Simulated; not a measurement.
# Dielectric response of MgO (110) films, part 2 of 6

Wanted: ε of rocksalt MgO (110) by finite fields on slabs, and the band edges against the vacuum where run.

Plane-wave DFT, PBE, built-in PAW (the session's first sound run).

So far, gap on the k-mesh (eV): step 2 (relaxation, 10 atoms, units 5) 1.88.

### 3. The relaxed film, single point, 10 atoms, units 5

The film was relaxed beforehand; a single point on the relaxed positions gives its levels and potential.

The input, input.yaml:

```yaml
crystal:
  lattice:
    - [2.97691955, 0.0, 0.0]
    - [0.0, 4.21, 0.0]
    - [0.0, 0.0, 23.9538390976]
  atoms:
    - { symbol: Mg, position: [0.5, 0.5, 0.379123233] }
    - { symbol: O, position: [0.5, 0.0, 0.3756539323] }
    - { symbol: Mg, position: [0.0, 0.0, 0.4343001501] }
    - { symbol: O, position: [0.0, 0.5, 0.4362804128] }
    - { symbol: Mg, position: [0.5, 0.5, 0.5000000008] }
    - { symbol: O, position: [0.5, 0.0, 0.4999999998] }
    - { symbol: Mg, position: [0.0, 0.0, 0.5656998509] }
    - { symbol: O, position: [0.0, 0.5, 0.5637195849] }
    - { symbol: Mg, position: [0.5, 0.5, 0.6208767726] }
    - { symbol: O, position: [0.5, 0.0, 0.6243460629] }
kpoints:
  mp_grid: { grid: [10, 6, 1] }
hamiltonian:
  xc: pbe
scf:
  occupations: { method: fixed }
  convergence: { dr2_threshold: 1.0e-09 }
efield:
  axis: 3
  dipole_correction: true
  ramp_position: 0.97
  ramp_width: 0.06
output:
  eigenvalues: true
  write_potential: true
  write_density: true
  volumetric_format: npy
```

Launch:

```bash
$ dft run input.yaml --threads 4 --pin off --max-ram 8192MiB --backend cpu --events-out ev --progress --plain --runs-dir out
```

Numbers of over 12 decimals in the logs are rounded to 6 here.

The log of the run:

```text
[...]
Crystal: 10 atoms, lattice volume = 300.209 Å³
Basis set: ecut = 420 eV, 5799 PW (Γ)
Bands: 50, of which v1, the nominal top of the filled ones, is band 40 counted from 1 (39 counted from 0)
Symmetry: 4 space group operations
k-points: 24 of 60
[...]
SCF iter   1: F=—  HF=-12467.261549 eV  |F-HF|=—  |Δ(HF+E_count)|=         —  Δρ=1.77e-3  dr2=1.26e-2  ethr=1.77e-3  p=0.000 e·Å  D=6.28e-8 V/Å  ΔV_dip=-0.00 eV  dr2_dipole=1.75e-10  V_vac-E_F(+/−)=4.59/4.59 eV  ⟨swp⟩=5.9  Hψ=4372  notcnv=0  defer=188
[...]
SCF iter   9: F=-12467.262407 eV  HF=-12467.262407 eV  |F-HF|=3.27e-10  |Δ(HF+E_count)|=  1.56e-10  Δρ=5.44e-7  dr2=7.03e-10  ethr=1.25e-12  p=0.000 e·Å  D=4.34e-7 V/Å  ΔV_dip=-0.00 eV  dr2_dipole=1.17e-12  V_vac-E_F(+/−)=4.57/4.57 eV  ⟨swp⟩=23.0  Hψ=7390  notcnv=0
SCF 1 converged in 9 iterations: F = -12467.262407 eV  dr2 = 7.03e-10
[...]
SCF converged after 9 iterations
Free energy (F): -12467.262407 eV
[...]
Internal energy: -12467.262407 eV  (E = F + TS)
E sigma→0 (E₀):  -12467.262407 eV
Fermi energy:    -0.300106 eV
Dipole field:    D = -0.000001 V/Å  (p = -0.000001 e·Å, saw-weighted, corrected)
Work function:   Φ+ = 4.5696 eV   Φ− = 4.5696 eV
[...]
--- Band table (eV; the first three rows and the last of 24) ---
  k-point 0: bands = [... 36 lower, -1.3611, -1.2576, -0.3032, -0.3001, 1.5775, 2.0324, 4.0749, 4.4142, ... 6 higher]
  k-point 1: bands = [... 36 lower, -1.2961, -1.2550, -0.3243, -0.3238, 1.9991, 2.2449, 4.3422, 4.6557, ... 6 higher]
  k-point 2: bands = [... 36 lower, -1.3865, -1.2052, -0.3672, -0.3671, 2.6497, 2.7333, 5.0714, 5.3112, ... 6 higher]
  k-point 23: bands = [... 36 lower, -1.8412, -1.7386, -1.4611, -0.9334, 4.5729, 4.9075, 6.7811, 6.7888, ... 6 higher]
```

The job ended after 12 s (4 threads of Arm Neoverse V1, shared host; peak memory 0.78 GiB).

Reading the cycles: dr2 is the Hartree energy of the density residual (eV), the measure of convergence; HF is the Harris–Foulkes estimate of the energy, which meets the free energy F at convergence.

Numbers from this step:

```
dipole along the normal       : -1.25e-6 e·Å
ionisation energy, upper face : 4.570 eV
```

Running mean over 1.488 Å of the planar mean; the ramp of the sawtooth is left out. Electron's electrostatic potential energy less the highest filled level against z:

```
z (Å)  electron's electrostatic potential energy less the highest filled level (eV)
  3.0                                                                          4.57
  3.5                                                                          4.57
  4.0                                                                          4.57
  4.5                                                                          4.57
  5.0                                                                          4.57
  5.5                                                                          4.57
  6.0                                                                          4.56
  6.5                                                                          4.52
  7.0                                                                          4.40
  7.5                                                                          3.92
  8.0                                                                          1.79
  8.5                                                                         -2.75
  9.0                                                                         -5.62
  9.5                                                                         -6.86
 10.0                                                                         -6.94
 10.5                                                                         -6.21
 11.0                                                                         -5.62
 11.5                                                                         -5.63
 12.0                                                                         -5.89
 12.5                                                                         -5.60
 13.0                                                                         -5.66
 13.5                                                                         -6.27
 14.0                                                                         -7.00
 14.5                                                                         -6.78
 15.0                                                                         -5.46
 15.5                                                                         -2.35
 16.0                                                                          2.11
 16.5                                                                          3.99
 17.0                                                                          4.42
 17.5                                                                          4.53
 18.0                                                                          4.56
 18.5                                                                          4.57
 19.0                                                                          4.57
 19.5                                                                          4.57
 20.0                                                                          4.57
 20.5                                                                          4.57
```

The gap is 1.88 eV, with the valence edge 4.57 eV and the conduction edge 2.69 eV under the upper vacuum level.

### 4. Atoms held, 10 atoms, units 5, field 0.05 V/Å

A sawtooth potential applies the field, turning back in the middle of the vacuum. With the dipole correction the typed value is the field outside the slab. The induced dipole is small, so the SCF threshold is tight.

input.yaml, as its differences from that of step 3:

```diff
@@ -22,3 +22,3 @@
   occupations: { method: fixed }
-  convergence: { dr2_threshold: 1.0e-09 }
+  convergence: { dr2_threshold: 1.0e-10 }
 efield:
@@ -28,4 +28,4 @@
   ramp_width: 0.06
+  amplitude: 0.05
 output:
-  eigenvalues: true
   write_potential: true
```

The log of the run:

```text
[...]
Crystal: 10 atoms, lattice volume = 300.209 Å³
Basis set: ecut = 420 eV, 5799 PW (Γ)
Bands: 50, of which v1, the nominal top of the filled ones, is band 40 counted from 1 (39 counted from 0)
Symmetry: 4 space group operations
k-points: 24 of 60
[...]
SCF iter   1: F=—  HF=-12478.039431 eV  |F-HF|=—  |Δ(HF+E_count)|=         —  Δρ=9.77e-2  dr2=3.48e1  ethr=3.10e-3  p=0.030 e·Å  D=1.78e-2 V/Å  ΔV_dip=-0.43 eV  dr2_dipole=2.33e-4  V_vac-E_F(+/−)=12.35/11.68 eV  ⟨swp⟩=6.0  Hψ=4537  notcnv=0  defer=178
[...]
SCF iter  14: F=-12467.262972 eV  HF=-12467.262972 eV  |F-HF|=5.82e-11  |Δ(HF+E_count)|=  6.55e-11  Δρ=1.04e-7  dr2=2.12e-11  ethr=1.00e-12  p=0.023 e·Å  D=1.36e-2 V/Å  ΔV_dip=-0.33 eV  dr2_dipole=2.36e-14  V_vac-E_F(+/−)=4.90/4.13 eV  ⟨swp⟩=23.8  Hψ=6502  notcnv=0
[...]
SCF 1 converged in 14 iterations: F = -12467.262972 eV  dr2 = 2.12e-11
[...]
SCF converged after 14 iterations
[...]
Free energy (F): -12467.262972 eV
[...]
Internal energy: -12467.262972 eV  (E = F + TS)
E sigma→0 (E₀):  -12467.262972 eV
Fermi energy:    -0.259737 eV
Dipole field:    D = 0.013609 V/Å  (p = 0.022578 e·Å, saw-weighted, corrected)
Work function:   not extracted (applied field tilts the vacuum); planar V_es + V_field profile in the machine report
[...]
--- Band table (eV; the first three rows and the last of 24) ---
  k-point 0: bands = [... 36 lower, -1.3592, -1.2578, -0.3439, -0.2597, 1.5692, 2.0396, 3.9792, 4.4931, ... 6 higher]
  k-point 1: bands = [... 36 lower, -1.2963, -1.2530, -0.3665, -0.2820, 1.9826, 2.2601, 4.2394, 4.7418, ... 6 higher]
  k-point 2: bands = [... 36 lower, -1.3867, -1.2011, -0.4099, -0.3247, 2.6099, 2.7722, 4.9512, 5.4141, ... 6 higher]
  k-point 23: bands = [... 36 lower, -1.8360, -1.7328, -1.4639, -0.9307, 4.5654, 4.9146, 6.7124, 6.8569, ... 6 higher]
```

Run time: 15 s. Hardware: 4 threads; peak memory 0.77 GiB; 57 s of CPU time.

Numbers from this step:

```yaml
gap_on_the_k_mesh: 1.829 eV
dipole_along_the_normal: 0.02258 e·Å
```

The dipole is 0.0226 e·Å, and the gap on the mesh 1.829 eV.

### 5. Single point, 10 atoms, units 5, field -0.05 V/Å

input.yaml, as its differences from that of step 4:

```diff
@@ -28,3 +28,3 @@
   ramp_width: 0.06
-  amplitude: 0.05
+  amplitude: -0.05
 output:
```

The log of the run:

```text
[...]
Crystal: 10 atoms, lattice volume = 300.209 Å³
Basis set: ecut = 420 eV, 5799 PW (Γ)
Bands: 50, of which v1, the nominal top of the filled ones, is band 40 counted from 1 (39 counted from 0)
Symmetry: 4 space group operations
k-points: 24 of 60
[...]
k-point 0: bands = [... 36 lower, -1.3592, -1.2578, -0.3439, -0.2597, 1.5692, 2.0396, 3.9792, 4.4931, ... 6 higher]
  k-point 1: bands = [... 36 lower, -1.2963, -1.2530, -0.3665, -0.2820, 1.9826, 2.2601, 4.2394, 4.7418, ... 6 higher]
  k-point 2: bands = [... 36 lower, -1.3867, -1.2011, -0.4099, -0.3247, 2.6099, 2.7722, 4.9512, 5.4141, ... 6 higher]
  k-point 23: bands = [... 36 lower, -1.8360, -1.7328, -1.4639, -0.9307, 4.5654, 4.9146, 6.7124, 6.8570, ... 6 higher]
[key lines of the parts left out:]
SCF converged after 14 iterations
Free energy (F): -12467.262972 eV
Fermi energy:    -0.259735 eV
Dipole field:    D = -0.013608 V/Å  (p = -0.022577 e·Å, saw-weighted, corrected)
```

The job ended after 14 s (4 threads; peak memory 0.77 GiB).

The dipole is -0.0226 e·Å, and the gap on the mesh 1.829 eV.

### 6. Response with the atoms held, 10 atoms, units 5

This step: plane-wave DFT, PBE, built-in PAW; response to a field along the normal, atoms held.

The two fields give this film's response with the atoms held: the electronic part.

Numbers from this step:

| Quantity | Value |
| --- | --- |
| equivalent conductor thickness p/(ε₀AE) | 6.520 Å |
| distance between the outer atoms | 5.957 Å |
| thickness | 7.442 Å |

Local field over the applied field, running mean. From the potentials at -0.05 and 0.05 V/Å; running mean over 1.488 Å, taken twice. Table of local field over applied field by z:

```
z (Å)  local field over applied field
  4.5                           0.998
  5.0                           0.995
  5.5                           0.987
  6.0                           0.966
  6.5                           0.921
  7.0                           0.829
  7.5                           0.684
  8.0                           0.507
  8.5                           0.345
  9.0                           0.244
  9.5                           0.218
 10.0                           0.242
 10.5                           0.275
 11.0                           0.294
 11.5                           0.296
 12.0                           0.295
 12.5                           0.296
 13.0                           0.293
 13.5                           0.273
 14.0                           0.239
 14.5                           0.217
 15.0                           0.251
 15.5                           0.357
 16.0                           0.524
 16.5                           0.700
 17.0                           0.841
 17.5                           0.926
 18.0                           0.969
 18.5                           0.988
 19.0                           0.995
 19.5                           0.998
```

The induced electron density oscillates, so the rows of the table below give means over windows of 1 Å about each position, cut where the curve ends. Its maxima inside the range that stand out by 2 % of the span (Å: e/Å³ per V/Å): 8.0: 0.00309, 9.0: 0.00122, 10.8: 3.3e-4, 12.1: 6.0e-4, 13.9: 0.00117, 15.2: -1.2e-4. Its minima: 8.7: 1.2e-4, 10.1: -0.00117, 11.8: -6.0e-4, 13.3: -3.3e-4, 14.9: -0.00122, 16.0: -0.00309.

Electrons, planar mean, per unit field. Table of induced electron density by z; means over each step:

```
z (Å)  induced electron density (e/Å³ per V/Å)
    5                                   3.3e-5
    6                                   2.3e-4
    7                                  0.00118
    8                                  0.00265
    9                                   5.8e-4
   10                                  -9.3e-4
   11                                   2.3e-4
   12                                  -4.3e-6
   13                                  -2.1e-4
   14                                   9.5e-4
   15                                  -6.9e-4
   16                                 -0.00268
   17                                 -0.00110
   18                                  -2.1e-4
   19                                  -3.0e-5
```

By hand: between -0.05 and 0.05 V/Å the dipole changes by 0.04516 e·Å, a slope of 0.4516 e·Å²/V. A perfect conductor of thickness t has p = ε₀AEt, so t = 180.95 × 0.4516 / 12.533 = 6.52 Å (e/ε₀ = 180.95 V·Å, A in Å²).

The induced dipole is that of a conductor 6.52 Å thick.

### 7. Field on, atoms free, 10 atoms, field 0.05 V/Å

This step: plane-wave DFT, PBE, built-in PAW.

Now the atoms may follow the field. A weak field makes forces of meV/Å to tens of meV/Å, so the force tolerance is set well below the usual one.

input.yaml, as its differences from that of step 5:

```diff
@@ -28,3 +28,6 @@
   ramp_width: 0.06
-  amplitude: -0.05
+  amplitude: 0.05
+relax:
+  f_tol: 0.0006
+  max_steps: 70
 output:
```

The log of the run:

```text
[...]
Crystal: 10 atoms, lattice volume = 300.209 Å³
Basis set: ecut = 420 eV, 5799 PW (Γ), exchange–correlation on 40×60×324 points (8 copies of the dense FFT grid, shifted against one another)
Bands: 50, of which v1, the nominal top of the filled ones, is band 40 counted from 1 (39 counted from 0)
Symmetry: 4 space group operations
k-points: 24 of 60
[...]
SCF iter   1: F=—  HF=-12478.040372 eV  |F-HF|=—  |Δ(HF+E_count)|=         —  Δρ=9.77e-2  dr2=3.48e1  ethr=3.10e-3  p=0.030 e·Å  D=1.78e-2 V/Å  ΔV_dip=-0.43 eV  dr2_dipole=2.33e-4  V_vac-E_F(+/−)=12.35/11.68 eV  ⟨swp⟩=6.0  Hψ=4537  notcnv=0  defer=178
[...]
SCF iter  14: F=-12467.262597 eV  HF=-12467.262597 eV  |F-HF|=4.55e-11  |Δ(HF+E_count)|=  8.37e-11  Δρ=1.20e-7  dr2=2.80e-11  ethr=1.00e-12  p=0.023 e·Å  D=1.36e-2 V/Å  ΔV_dip=-0.33 eV  dr2_dipole=4.45e-14  V_vac-E_F(+/−)=4.90/4.13 eV  ⟨swp⟩=8.1  Hψ=6000  notcnv=0
SCF 1 converged in 14 iterations: F = -12467.262597 eV  dr2 = 2.80e-11
[...]
relax step   1: F+E_penalty+E_count = -12467.26259734 eV  Δ(F+E_penalty+E_count) = +0.000e0 eV  max|allowed force component| = 3.158e-2 eV/Å  Δτ_max = 0.0000 Å  (14 SCF iters, accepted)
[...]
SCF iter   8: F=-12467.262710 eV  HF=-12467.262710 eV  |F-HF|=5.09e-11  |Δ(HF+E_count)|=  8.73e-11  Δρ=7.16e-8  dr2=1.43e-11  ethr=1.00e-12  p=0.026 e·Å  D=1.56e-2 V/Å  ΔV_dip=-0.37 eV  dr2_dipole=2.68e-13  V_vac-E_F(+/−)=4.89/4.17 eV  ⟨swp⟩=7.2  Hψ=5789  notcnv=0
SCF 2 converged in 8 iterations: F = -12467.262710 eV  dr2 = 1.43e-11
[...]
relax step   2: F+E_penalty+E_count = -12467.26270979 eV  Δ(F+E_penalty+E_count) = -1.125e-4 eV  max|allowed force component| = 1.598e-2 eV/Å  Δτ_max = 0.0013 Å  (8 SCF iters, accepted)
SCF iter   1: F=—  HF=-12467.262711 eV  |F-HF|=—  |Δ(HF+E_count)|=         —  Δρ=4.12e-5  dr2=3.71e-5  ethr=1.63e-7  p=0.026 e·Å  D=1.56e-2 V/Å  ΔV_dip=-0.37 eV  dr2_dipole=1.58e-5  V_vac-E_F(+/−)=4.89/4.17 eV  ⟨swp⟩=2.3  Hψ=2000  notcnv=0  defer=171
[...]
SCF iter   7: F=-12467.262736 eV  HF=-12467.262736 eV  |F-HF|=1.02e-10  |Δ(HF+E_count)|=  1.06e-10  Δρ=1.07e-7  dr2=3.79e-11  ethr=1.00e-12  p=0.028 e·Å  D=1.69e-2 V/Å  ΔV_dip=-0.40 eV  dr2_dipole=6.75e-12  V_vac-E_F(+/−)=4.89/4.20 eV  ⟨swp⟩=8.0  Hψ=6214  notcnv=0
SCF 3 converged in 7 iterations: F = -12467.262736 eV  dr2 = 3.79e-11
relax step   3: F+E_penalty+E_count = -12467.26273586 eV  Δ(F+E_penalty+E_count) = -2.607e-5 eV  max|allowed force component| = 1.756e-3 eV/Å  Δτ_max = 0.0006 Å  (7 SCF iters, accepted)
SCF iter   1: F=—  HF=-12467.262693 eV  |F-HF|=—  |Δ(HF+E_count)|=         —  Δρ=4.32e-6  dr2=1.57e-7  ethr=1.27e-8  p=0.028 e·Å  D=1.69e-2 V/Å  ΔV_dip=-0.40 eV  dr2_dipole=3.27e-8  V_vac-E_F(+/−)=4.89/4.20 eV  ⟨swp⟩=2.1  Hψ=1880  notcnv=0  defer=127
[...]
SCF iter   5: F=-12467.262736 eV  HF=-12467.262736 eV  |F-HF|=2.00e-11  |Δ(HF+E_count)|=  5.64e-11  Δρ=1.06e-7  dr2=2.20e-11  ethr=1.00e-12  p=0.028 e·Å  D=1.70e-2 V/Å  ΔV_dip=-0.41 eV  dr2_dipole=1.10e-12  V_vac-E_F(+/−)=4.89/4.20 eV  ⟨swp⟩=6.0  Hψ=6414  notcnv=0
SCF 4 converged in 5 iterations: F = -12467.262736 eV  dr2 = 2.20e-11
relax step   4: F+E_penalty+E_count = -12467.26273614 eV  Δ(F+E_penalty+E_count) = -2.855e-7 eV  max|allowed force component| = 3.756e-4 eV/Å  Δτ_max = 0.0001 Å  (5 SCF iters, accepted)
NSCF: frozen V_eff on 24 k-points
the band table was solved once a step of the walk had ended and its energy, with any forces and stress, was formed, with the checks that follow a solve (7542 applications of the Hamiltonian). They found nothing against the state; the energy, forces and stress were not computed again (output.eigenvalues in the input reference)
[...]
SCF converged after 5 iterations
[...]
Free energy (F): -12467.262736 eV
[...]
Internal energy: -12467.262736 eV  (E = F + TS)
E sigma→0 (E₀):  -12467.262736 eV
Fermi energy:    -0.291921 eV
Dipole field:    D = 0.016950 V/Å  (p = 0.028121 e·Å, saw-weighted, corrected)
Work function:   not extracted (applied field tilts the vacuum); planar V_es + V_field profile in the machine report
[...]
--- Forces (eV/Å), atoms counted from 1 ---
  atom   1  Mg     0.00000000     0.00000000    -0.00021455
  atom   2  O      0.00000000     0.00000000    -0.00008511
  atom   3  Mg     0.00000000     0.00000000     0.00032760
  atom   4  O      0.00000000     0.00000000     0.00027450
  atom   5  Mg     0.00000000     0.00000000    -0.00037501
  atom   6  O      0.00000000     0.00000000    -0.00023984
  atom   7  Mg     0.00000000     0.00000000     0.00035513
  atom   8  O      0.00000000     0.00000000     0.00030286
  atom   9  Mg     0.00000000     0.00000000    -0.00023453
  atom  10  O      0.00000000     0.00000000    -0.00010528
  max |Σ_I F_I| component: 5.76e-6 eV/Å
--- Band table (eV; the first three rows and the last of 24) ---
  k-point 0: bands = [... 36 lower, -1.3612, -1.2578, -0.3124, -0.2919, 1.5756, 2.0337, 4.0139, 4.4710, ... 6 higher]
  k-point 1: bands = [... 36 lower, -1.2963, -1.2552, -0.3346, -0.3145, 1.9955, 2.2481, 4.2761, 4.7193, ... 6 higher]
  k-point 2: bands = [... 36 lower, -1.3866, -1.2052, -0.3776, -0.3576, 2.6401, 2.7430, 4.9919, 5.3905, ... 6 higher]
  k-point 23: bands = [... 36 lower, -1.8411, -1.7386, -1.4618, -0.9337, 4.5717, 4.9080, 6.7537, 6.8165, ... 6 higher]
--- Relaxed structure (4 steps of the walk, 4 accepted, 0 SCFs on fresh bases) ---
  F+E_penalty+E_count = -12467.26273614 eV   max|allowed force component| = 3.756e-4 eV/Å
  atoms:
    - { symbol: Mg, position: [0.5, 0.5, 0.379185] }
    - { symbol: O, position: [0.5, 0.0, 0.375583] }
    - { symbol: Mg, position: [0.0, 0.0, 0.434315] }
    - { symbol: O, position: [0.0, 0.5, 0.436271] }
    - { symbol: Mg, position: [0.5, 0.5, 0.500056] }
    - { symbol: O, position: [0.5, 0.0, 0.499939] }
    - { symbol: Mg, position: [0.0, 0.0, 0.565723] }
    - { symbol: O, position: [0.0, 0.5, 0.563709] }
    - { symbol: Mg, position: [0.5, 0.5, 0.620933] }
    - { symbol: O, position: [0.5, 0.0, 0.624286] }
```

It took 32 s on 4 threads; peak memory 0.69 GiB.

No atom moved by 0.005 Å in the relaxation.

This step gave:

* gap on the k-mesh: 1.868 eV
* dipole along the normal: 0.02812 e·Å

The relaxation took 4 steps and lowered the energy by 1.4e-4 eV; the largest force on the free atoms ends at 3.8e-4 eV/Å.

The dipole is 0.0281 e·Å, and the gap on the mesh 1.868 eV.

(Part 2 of 6 ends here.)

[Logs are printed without paths, hosts, clocks, repeated set-up lines and the standing remarks that a program may print on its own settings, such as how far it seeks lower states.]

[Hosts, paths, dates, database ids (printed as entryN), source tags and the programs' standing remarks are cut or masked in the printed files.]

[Maps of the electrostatic potential energy from the program leave out the sawtooth potential of an applied field or a dipole correction, so their vacuum need not be flat; planar profiles and work functions include it.]
